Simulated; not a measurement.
**What BiHSe (built on the sites of a database entry of YHSe) distorts into**

Wanted: the energy along a soft mode of BiHSe (built on the sites of a database entry of YHSe) and the structure at the end.

Method: DFT LDA, scalar-relativistic, plane waves, PAW.

The structure was built from a prototype and need not be the compound's stable phase.

## 1. Set-up

The structure is hexagonal, space group P-6m2 (No. 187). The conventional cell has a = 3.906 Å, b = 3.906 Å, c = 4.054 Å, α = 90.00°, β = 90.00°, γ = 120.00°. Nearest to Bi lie 3 H at 2.25 Å and 6 Se at 3.03 Å. H has 3 Bi at 2.25 Å nearest. Se has 6 Bi at 3.03 Å and 6 H at 3.03 Å nearest. Farther neighbours and most contacts between anions are not listed.

## 2. The dispersion

The cell comes from relaxations at this level that are not shown. Stability and thermal properties need the whole zone. Linear response on a 3×3×2 q mesh gives force constants as far as a supercell of that size would.

Contents of input.yaml:

```yaml
crystal:
  lattice:
    - [3.9056482505, 3.394e-06, 0.0]
    - [-1.9528270645, 3.3823889062, 0.0]
    - [0.0, 0.0, 4.0544953248]
  atoms:
    - { symbol: Bi, position: [0.0, 0.0, 0.0] }
    - { symbol: H, position: [0.3333333333, 0.6666666667, 0.0] }
    - { symbol: Se, position: [0.6666666667, 0.3333333333, 0.5] }
kpoints:
  mp_grid: { grid: [12, 12, 10] }
hamiltonian:
  xc: lda
scf:
  occupations: { method: methfessel_paxton, width: 0.15 }
output:
  eigenvalues: true
phonons:
  method: dfpt
  qmesh: [3, 3, 2]
  temperatures: { t_max: 1000, t_step: 50 }
  qpath:
    path:
      - [[0.0, 0.0, 0.0], [0.5, 0.0, 0.0], [0.33333333, 0.33333333, 0.0], [0.0, 0.0, 0.0], [0.0, 0.0, 0.5], [0.5, 0.0, 0.5], [0.33333333, 0.33333333, 0.5], [0.0, 0.0, 0.5]]
      - [[0.5, 0.0, 0.5], [0.5, 0.0, 0.0]]
      - [[0.33333333, 0.33333333, 0.5], [0.33333333, 0.33333333, 0.0]]
    npoints: 10
```

On the command line:

```
$ dft run input.yaml --threads 4 --pin off --max-ram 7168MiB --backend cpu --events-out ev --progress --plain --runs-dir out
```

Numbers of over 12 decimals in the logs are rounded to 6 here.

What it wrote:

```text
Warning: phonons: the dynamical matrix that this run interpolates holds no multipole term above the dipole-dipole one, and a site of this crystal is no centre of inversion, so its interpolated transverse optical and acoustic branches and sound speeds can stay off near Gamma, and the density of states and the thermodynamics with them. What a run solves at a wave vector of phonons.qpoints, Gamma apart, where the deck admits one, is free of this, and under fd what a larger phonons.supercell samples
Engine: dft, aarch64-unknown-linux-gnu
Pseudopotentials: kind: paw
Pseudopotential: Bi, paw, valence charge 15, recommended cutoff 420 eV (normal), Bi.paw
Pseudopotential: H, paw, valence charge 1, recommended cutoff 420 eV (normal), H.paw
Pseudopotential: Se, paw, valence charge 16, recommended cutoff 420 eV (normal), Se.paw
Functional definition: SPW92
  exchange = slater_x
  correlation = pw_c
Crystal: 3 atoms, lattice volume = 53.562 Å³
Basis set: ecut = 420 eV, 1057 PW (Γ), exchange–correlation on 54×54×60 points (8 copies of the dense FFT grid, shifted against one another)
Bands: 20, of which v1, the nominal top of the filled ones, is band 16 counted from 1 (15 counted from 0)
Symmetry: 12 space group operations
k-points: 114 of 1440 (time reversal used)
Non-local potential: Bi, projectors of the file, l = 0: 2, l = 1: 2, l = 2: 2, l = 3: 2
Non-local potential: H, projectors of the file, l = 0: 2, l = 1: 1
Non-local potential: Se, projectors of the file, l = 0: 2, l = 1: 2, l = 2: 3, l = 3: 1
PAW form: soft (Blöchl's): semilocal exchange-correlation on the pseudo side does not see the compensation charge
PAW frozen core: Bi, regenerated for the run's functional, and the local potential with it (the file was generated under x = pbe(κ = 0.804, μ = 0.219515), c = pbe(β = 0.066725))
PAW frozen core: Se, regenerated for the run's functional, and the local potential with it (the file was generated under x = pbe(κ = 0.804, μ = 0.219515), c = pbe(β = 0.066725))
PAW one-centre angular grid: Bi, 590 points (default); XC on 64 Gauss nodes
PAW one-centre angular grid: H, 110 points (default); XC on 64 Gauss nodes
PAW one-centre angular grid: Se, 590 points (default); XC on 64 Gauss nodes
Initial density: superposition of atomic densities (neutral atoms: chi_scale 0, normalization atom), corrected by the library's trained network
Initial wavefunctions: pseudopotential atomic-orbital guess
Functional: x = slater, c = lda
SCF iter   1: F=—  HF=-17484.653057 eV  |F-HF|=—  |Δ(HF+E_count)|=         —  Δρ=6.95e-3  dr2=1.92e-2  ethr=1.77e-3  ⟨swp⟩=5.2  Hψ=9884  notcnv=0
preconditioner: auto → Resta (q_TF=auto, 2.504 Å⁻¹)  ε∞=2.8  [insulator: Δε(μ)=0.126 eV  Ē_g=17.799 eV  σ=0.150 eV  W_gap=0.64  n_scr=20 (ndim 8)  ℏωp=23.8 eV  f_vac=0.000  D(μ)=0.03/eV (n_scr^D=0)  ε∞_Penn≈2.8]
SCF iter   2: F=—  HF=-17484.646877 eV  |F-HF|=—  |Δ(HF+E_count)|=   6.18e-3  S|Δr|=    0.00e0  Δρ=2.90e-3  dr2=2.90e-3  ethr=6.01e-5  ⟨swp⟩=1.4  Hψ=3236  notcnv=0
preconditioner: auto → Kerker (q_TF=auto, 2.504 Å⁻¹)  [metal: Δε(μ)=0.042 eV  Ē_g=17.797 eV  σ=0.150 eV  W_gap=0.24  n_scr=20 (ndim 8)  ℏωp=23.8 eV  f_vac=0.000  D(μ)=0.06/eV (n_scr^D=0)]
SCF iter   3: F=—  HF=-17484.646195 eV  |F-HF|=—  |Δ(HF+E_count)|=   6.81e-4  S|Δr|=    0.00e0  Δρ=5.12e-4  dr2=1.10e-4  ethr=9.06e-6  ⟨swp⟩=2.4  Hψ=3118  notcnv=0
SCF iter   4: F=—  HF=-17484.646191 eV  |F-HF|=—  |Δ(HF+E_count)|=   4.49e-6  S|Δr|=    0.00e0  Δρ=1.28e-4  dr2=7.26e-6  ethr=3.42e-7  ⟨swp⟩=1.9  Hψ=2595  notcnv=0
SCF iter   5: F=—  HF=-17484.646190 eV  |F-HF|=—  |Δ(HF+E_count)|=   1.08e-6  S|Δr|=    0.00e0  Δρ=2.99e-5  dr2=6.39e-7  ethr=2.27e-8  ⟨swp⟩=2.7  Hψ=4266  notcnv=0
SCF iter   6: F=—  HF=-17484.646189 eV  |F-HF|=—  |Δ(HF+E_count)|=   8.08e-7  S|Δr|=    0.00e0  Δρ=1.22e-5  dr2=1.26e-7  ethr=2.00e-9  ⟨swp⟩=2.0  Hψ=4097  notcnv=0
SCF iter   7: F=—  HF=-17484.646189 eV  |F-HF|=—  |Δ(HF+E_count)|=   9.27e-8  S|Δr|=    0.00e0  Δρ=4.55e-6  dr2=1.66e-8  ethr=3.92e-10  ⟨swp⟩=2.0  Hψ=4100  notcnv=0
SCF iter   8: F=—  HF=-17484.646189 eV  |F-HF|=—  |Δ(HF+E_count)|=   4.53e-9  S|Δr|=    0.00e0  Δρ=1.21e-6  dr2=1.12e-9  ethr=5.18e-11  ⟨swp⟩=2.3  Hψ=3315  notcnv=0
SCF iter   9: F=—  HF=-17484.646189 eV  |F-HF|=—  |Δ(HF+E_count)|=  3.42e-10  S|Δr|=    0.00e0  Δρ=2.57e-7  dr2=7.10e-11  ethr=3.50e-12  ⟨swp⟩=2.0  Hψ=2806  notcnv=0
SCF iter  10: F=-17484.646189 eV  HF=-17484.646189 eV  |F-HF|=3.64e-12  |Δ(HF+E_count)|=  2.18e-11  S|Δr|=    0.00e0  Δρ=7.14e-8  dr2=4.30e-12  ethr=1.00e-12  ⟨swp⟩=6.0  Hψ=10228  notcnv=0
SCF 1 converged in 10 iterations: F = -17484.646189 eV  dr2 = 4.30e-12
  greatest PAW one-centre occupation: 1.000 electrons in one spin orbital (limit 2), on the Se atom at site 2 (counted from 0), in its partial waves of l = 2
Initial density: read from a saved state, or passed on in memory by an earlier SCF of this step, an earlier step, the calling program or the single point that the run made first
iter 1 solved again at ethr=6.07e-8 eV; its pass at ethr=3.10e-3 eV (dr2=1.94e-5 eV) is discarded
SCF iter   1: F=—  HF=-17484.646190 eV  |F-HF|=—  |Δ(HF+E_count)|=         —  Δρ=4.12e-7  dr2=3.85e-11  ethr=6.07e-8  ⟨swp⟩=3.9  Hψ=16757  notcnv=0
eigensolver tolerance schedule: the retry pair's looser diagonalisation over-reported the residual by 504272.00 of it (diagonalisation noise at an unbounded share of the residual, at the tolerance the schedule requests for it); recorded, not acted on — ethr = c·dr2/N_el stays at c = 1.0e-1
preconditioner: auto → Kerker (q_TF=auto, 2.504 Å⁻¹)  [metal: Δε(μ)=0.027 eV  Ē_g=17.799 eV  σ=0.150 eV  W_gap=0.15  n_scr=20 (ndim 8)  ℏωp=23.8 eV  f_vac=0.000  D(μ)=0.08/eV (n_scr^D=0)]
SCF iter   2: F=—  HF=-17484.646189 eV  |F-HF|=—  |Δ(HF+E_count)|=   1.50e-6  S|Δr|=    0.00e0  Δρ=2.14e-7  dr2=1.27e-11  ethr=1.00e-12  ⟨swp⟩=3.8  Hψ=6284  notcnv=0
SCF iter   3: F=-17484.646189 eV  HF=-17484.646189 eV  |F-HF|=0.00e0  |Δ(HF+E_count)|=  7.28e-11  S|Δr|=    0.00e0  Δρ=1.45e-7  dr2=6.48e-12  ethr=1.00e-12  ⟨swp⟩=4.5  Hψ=7329  notcnv=0
SCF 2 converged in 3 iterations: F = -17484.646189 eV  dr2 = 6.48e-12
phonons: the bands overlap, so this run is a metal and interpolates without the dipole-dipole term. If the crystal is really an insulator or semiconductor, its LO-TO splitting is missing
NSCF: frozen V_eff on 114 k-points
WARN: eigensolver did not converge in 3 slots of this pass, the one above among them; of largest residual over every band (k=5): 1 band(s) unlocked (lowest unlocked band 19, counted from 0; max residual 4.28e-5 eV among the unlocked bands, 4.28e-5 eV over every band); of lowest unlocked band (k=4): band 19
NSCF: frozen V_eff on 444 k-points
DFPT response loops at q = (0, 0, 0) (fractional): preconditioner auto → Kerker (q_TF=auto, 2.504 Å⁻¹) (partly filled bands, converged f_vac=0.000); β = 1.00, the filter's whole step (`scf.mixing.beta` (0.50) is not read by the response loops under this deck's `scf.mixing.preconditioner`; to damp them name `kerker` or `kerker_dos`, under which they read `scf.mixing.beta`, and type it under 1.00, their step now; both keys bind the ground state too); Broyden in place of MSR1
NSCF: frozen V_eff on 888 k-points
DFPT response loops at q = (0, 0, -0.5) (fractional): mixed as the last ones told, above
NSCF: frozen V_eff on 1728 k-points
DFPT response loops at q = (0, 0.333333, 0) (fractional): mixed as the last ones told, above
NSCF: frozen V_eff on 1728 k-points
DFPT response loops at q = (0, 0.333333, -0.5) (fractional): mixed as the last ones told, above
NSCF: frozen V_eff on 1728 k-points
DFPT response loops at q = (0.333333, 0.333333, 0) (fractional): mixed as the last ones told, above
NSCF: frozen V_eff on 1728 k-points
DFPT response loops at q = (0.333333, 0.333333, -0.5) (fractional): mixed as the last ones told, above
SCF converged after 10 iterations
Stability not checked: this state was not tested for a lower state beside it, because cold or Methfessel-Paxton smearing, or corrected tetrahedra, fill the levels in a way that the test cannot read (fill_not_monotonic; see scf.lower_state_search)
Free energy (F): -17484.646189 eV
Harris-Foulkes:  -17484.646189 eV  (|F-HF|=3.64e-12)
Internal energy: -17484.646265 eV  (E = F + TS)
E sigma→0 (E₀):  -17484.646208 eV
Entropy (-TS):   0.000076 eV (0.025 meV/atom)
Fermi energy:    10.786503 eV
--- Per-component energies (eV) ---
  E_band       = -435.292962
  E_kinetic    = 435.631550
  E_local      = -3687.198070  (includes V_loc(G=0)·N_el)
  E_nonlocal   = -21.991642
  E_hartree    = 1585.451218
  E_xc         = -264.545320
  E_vxc        = -256.625929  (∫ρ·V_xc dr)
  E_paw        = -12179.862262  (= ΣΔE_a)
  E_vpaw       = -76.009166  (= ΣTr[D̂ρ^β])
  E_aug_tail   = -0.002195  (compensation charges beyond the density's cutoff)
  E_ewald      = -3354.342022
  E_core_change = 2.212477  (= ΣΔE_core)
  E_smearing   = 0.000076  (= −TS)
  E_closure    = 0.000000  (closes the sum)
  Σ components = -17484.646189   (vs F -17484.646189, Δ=0.00e0)
--- Band table (eV; the first three rows and the last of 114) ---
  k-point 0: bands = [... 12 lower, 6.7785, 9.1027, 9.1027, 10.7764, 12.8112, 12.8112, 14.8007, 15.6948]
  k-point 1: bands = [... 12 lower, 7.0504, 9.1627, 9.1627, 10.8032, 12.8072, 12.8072, 14.7264, 15.5829]
  k-point 2: bands = [... 12 lower, 7.7134, 9.3308, 9.3308, 10.8753, 12.7802, 12.7802, 13.8960, 16.1763]
  k-point 113: bands = [... 12 lower, 5.3262, 5.3357, 5.6656, 7.6794, 15.1284, 15.1662, 16.4049, 18.3868]
--- Phonons (Γ-DFPT): 6 representative perturbations + reference (Σ response iterations 18) ---
  ASR residual: 1.251e-5 → 0.000e0 eV/Å²; symmetrization residual: 9.596e-7 eV/Å²
  ASR residual per site (eV/Å²): 1.25e-5 9.06e-6 4.75e-6
  Γ frequencies (cm⁻¹): -84.40 -84.40 -67.02 0.00 0.00 0.00 561.91 561.91 609.84
--- Phonons (arbitrary-q DFPT): 6 irreducible q on the 3×3×2 mesh ---
  q = [0.0000, 0.0000, 0.0000] (star 1, of the zone-centre solve; hermiticity 8.53e-7, symmetrization 5.54e-8): -84.40 -84.40 -67.02 -0.00 0.00 0.00 561.91 561.91 609.84
  q = [0.0000, 0.0000, -0.5000] (star 1, 6 solved perturbations in 1674 linear systems a pass and spin channel, the states on 444 of 1440 k-point pairs; hermiticity 1.88e-7, symmetrization 7.79e-8): -21.52 -21.52 117.14 126.74 126.74 162.59 619.33 642.94 642.94
  q = [0.0000, 0.3333, 0.0000] (star 6, 9 solved perturbations in 6588 linear systems a pass and spin channel, the states on 864 of 1440 k-point pairs; hermiticity 1.49e-7, symmetrization 1.25e-7): -47.30 26.84 87.01 101.10 117.58 145.27 527.47 614.61 828.52
  q = [0.0000, 0.3333, -0.5000] (star 6, 9 solved perturbations in 6588 linear systems a pass and spin channel, the states on 864 of 1440 k-point pairs; hermiticity 3.30e-7, symmetrization 2.14e-7): -32.56 68.16 77.41 101.88 115.29 126.47 532.59 616.48 757.21
  q = [0.3333, 0.3333, 0.0000] (star 2, 6 solved perturbations in 3150 linear systems a pass and spin channel, the states on 864 of 1440 k-point pairs; hermiticity 1.64e-7, symmetrization 1.15e-7): 42.81 77.38 81.30 124.10 129.84 138.71 517.97 620.02 787.82
  q = [0.3333, 0.3333, -0.5000] (star 2, 6 solved perturbations in 3150 linear systems a pass and spin channel, the states on 864 of 1440 k-point pairs; hermiticity 1.95e-7, symmetrization 6.75e-8): -14.29 50.19 84.91 104.25 109.27 111.55 452.43 607.00 857.26
  sum rule: each row above includes the acoustic sum rule's correction from the zone centre's row sums; it moved no ω² by more than (1.56 cm⁻¹)²
  mesh force constants: q→R imaginary residual 0.00e0; ASR residual 1.251e-5 → 0.000e0 eV/Å²; symmetrization residual 6.217e-15 eV/Å²
  interpolated dispersion: 93 rows × 9 modes
  density of states and harmonic sums: on the 18×18×16 q-mesh, interpolated from the force constants of a 3×3×2 supercell (no non-analytic term)
  largest difference from the sums on the solved wave vectors: F 9.43e-2 eV, S 1.25e-4 and C_V 3.10e-5 eV/K
  zero-point energy: 0.148939 eV/cell   skipped modes (ω ≤ 0): 312, of them read as no rigid motion or as one in doubt: 309 (8.617e-1 modes/cell left out, lowest -84.40 cm⁻¹)   left out of the sums: 9.58e-2 of the cell's modes: C_V's classical limit lies that fraction below 3 k_B per atom; for a crystal, a wire or a layer, F and S can be off by more, and a phonons.interpolated_qmesh denser along its periods is the remedy for the sampling
```

The job ended after 9.8 min (4 threads of Arm Neoverse V2, shared host; peak memory 2.4 GiB).

This step gave:

```
volume per atom                                         : 17.85 Å³
gap on the k-mesh                                       : 0 eV
sum-rule residual before enforcement                    : 1.25e-5 eV/Å²
lowest frequency on the path                            : -84.40 cm⁻¹
point group                                             : -6m2
highest frequency on the path or at a solved wavevector : 881.8 cm⁻¹
highest optical mode at the zone centre (no LO-TO term) : 609.8 cm⁻¹
lowest optical zone-centre mode                         : -84.4 cm⁻¹
lowest mode on the q mesh (acoustic modes at Γ apart)   : -84.4 cm⁻¹
```

Frequencies (cm⁻¹) solved at each irreducible wavevector; negative means imaginary. Frequencies by wavevector, by row:

| q in reciprocal lattice units | star | mode 1 | mode 2 | mode 3 | mode 4 | mode 5 | mode 6 | mode 7 | mode 8 | mode 9 |
| --- | --- | --- | --- | --- | --- | --- | --- | --- | --- | --- |
| 0 0 0 | 1 | -84.4 | -84.4 | -67 | 0 | 0 | 0 | 561.9 | 561.9 | 609.8 |
| 0 0 -0.5 | 1 | -21.5 | -21.5 | 117.1 | 126.7 | 126.7 | 162.6 | 619.3 | 642.9 | 642.9 |
| 0 0.3333 0 | 6 | -47.3 | 26.8 | 87 | 101.1 | 117.6 | 145.3 | 527.5 | 614.6 | 828.5 |
| 0 0.3333 -0.5 | 6 | -32.6 | 68.2 | 77.4 | 101.9 | 115.3 | 126.5 | 532.6 | 616.5 | 757.2 |
| 0.3333 0.3333 0 | 2 | 42.8 | 77.4 | 81.3 | 124.1 | 129.8 | 138.7 | 518 | 620 | 787.8 |
| 0.3333 0.3333 -0.5 | 2 | -14.3 | 50.2 | 84.9 | 104.2 | 109.3 | 111.5 | 452.4 | 607 | 857.3 |

Interpolated from a 3×3×2 q mesh, rough between the solved points. The phonon branches at the labelled points (cm⁻¹):

| point | branch 1 | branch 2 | branch 3 | branch 4 | branch 5 | branch 6 | branch 7 | branch 8 | branch 9 |
| --- | --- | --- | --- | --- | --- | --- | --- | --- | --- |
| Γ | -84 | -84 | -67 | 0 | 0 | 0 | 562 | 562 | 610 |
| halfway | -44 | 12 | 68 | 78 | 94 | 133 | 555 | 612 | 760 |
| M | -58 | 37 | 101 | 126 | 134 | 149 | 480 | 618 | 882 |
| halfway | -15 | 40 | 111 | 114 | 136 | 141 | 498 | 619 | 836 |
| K | 43 | 77 | 81 | 124 | 130 | 139 | 518 | 620 | 788 |
| halfway | -19 | 22 | 71 | 92 | 107 | 137 | 557 | 613 | 778 |
| Γ | -84 | -84 | -67 | 0 | 0 | 0 | 562 | 562 | 610 |
| halfway | -34 | -34 | 80 | 80 | 80 | 108 | 603 | 603 | 614 |
| A | -22 | -22 | 117 | 127 | 127 | 163 | 619 | 643 | 643 |
| halfway | -25 | 53 | 91 | 113 | 122 | 127 | 566 | 618 | 719 |
| L | -45 | 60 | 85 | 97 | 107 | 125 | 503 | 613 | 796 |
| halfway | -30 | 56 | 85 | 100 | 107 | 120 | 475 | 610 | 829 |
| H | -14 | 50 | 85 | 104 | 109 | 112 | 452 | 607 | 857 |
| halfway | -22 | 60 | 85 | 109 | 119 | 126 | 540 | 617 | 747 |
| A | -22 | -22 | 117 | 127 | 127 | 163 | 619 | 643 | 643 |
| jump to L | -45 | 60 | 85 | 97 | 107 | 125 | 503 | 613 | 796 |
| halfway | -51 | 52 | 109 | 114 | 115 | 131 | 491 | 615 | 840 |
| M | -58 | 37 | 101 | 126 | 134 | 149 | 480 | 618 | 882 |
| jump to H | -14 | 50 | 85 | 104 | 109 | 112 | 452 | 607 | 857 |
| halfway | 47 | 57 | 92 | 116 | 117 | 121 | 486 | 614 | 823 |
| K | 43 | 77 | 81 | 124 | 130 | 139 | 518 | 620 | 788 |

The phonon branches as a text plot (rows in cm⁻¹):

```
    862 |     ****                          **          *****
    821 |    *    *  ***                  **  **      **     ***
    781 |          **   *              ***      *               *
    741 |   *                         *          *
    701 |  *                         *            *
    660 |                *       ****              ***
    620 |********************************************************
    580 |***             ******      *            *
    540 |   **        ***             *          *
    499 |     ********                 ****    **     *****   ***
    459 |                                  ****            ***
    419 |
    379 |
    338 |
    298 |
    258 |
    218 |
    177 |                        **                 **
    137 |  **************      *************   ************  ****
     97 |   **************    *********************** ***********
     57 | ***   ******  ***  **      *************    ***********
     16 |** ****  *   ********     **             **        *
    -24 |  **    *      ***  ************ ************     *
    -64 |*** ****        *****           *            *****
         Γ      M   K       Γ     A      L   H      A|L   M|H   K
```

Symmetry leaves 6 wavevectors to solve. The lowest mode among them, the acoustic zeros apart, lies at Γ and is imaginary, 84.4i cm⁻¹, so the energy falls along it.

## 3. The mode frozen in, largest atomic shift 0 Å

The mode followed lies at Γ with frequency 84.4i cm⁻¹ and is 2-fold degenerate, the softest among the wavevectors solved. At small amplitude the distorted cell has space group no. 6 by a symmetry search on the positions. The undistorted cell that holds it gives the zero of energy on the same k mesh.

input.yaml, the sections that differ from step 2:

```yaml
output:
  forces: true
  stress: true
  eigenvalues: true
# crystal, kpoints, hamiltonian, scf: as in step 2
# phonons: removed
```

What it wrote:

```text
[...]
Crystal: 3 atoms, lattice volume = 53.562 Å³
Basis set: ecut = 420 eV, 1057 PW (Γ)
Bands: 20, of which v1, the nominal top of the filled ones, is band 16 counted from 1 (15 counted from 0)
Symmetry: 12 space group operations
[...]
k-points: 114 of 1440 (time reversal used)
[...]
--- Band table (eV; the first three rows and the last of 114) ---
  k-point 0: bands = [... 12 lower, 6.7785, 9.1027, 9.1027, 10.7764, 12.8112, 12.8112, 14.8007, 15.6948]
  k-point 1: bands = [... 12 lower, 7.0504, 9.1626, 9.1626, 10.8032, 12.8072, 12.8072, 14.7264, 15.5829]
  k-point 2: bands = [... 12 lower, 7.7134, 9.3308, 9.3308, 10.8753, 12.7802, 12.7802, 13.8960, 16.1763]
  k-point 113: bands = [... 12 lower, 5.3262, 5.3357, 5.6655, 7.6794, 15.1284, 15.1662, 16.4049, 18.3868]
[key lines of the parts left out:]
SCF converged after 7 iterations
Free energy (F): -17484.646188 eV
Fermi energy:    10.786519 eV
P = ⅓ Tr σ = -0.0000 GPa (-0.000 kbar)
```

It took 2.9 s on 4 threads; peak memory 0.43 GiB.

Numbers from this step:

- pressure: -2.27e-5 GPa
- energy from the undistorted cell: 0 meV/atom

The run ends at a pressure of 0.00 GPa.

(Part 1 of 3 ends here.)

[Logs are printed without paths, hosts, clocks, repeated set-up lines and the standing remarks that a program may print on its own settings, such as how far it seeks lower states.]

[Hosts, paths, dates, database ids (printed as entryN), source tags and the programs' standing remarks are cut or masked in the printed files.]
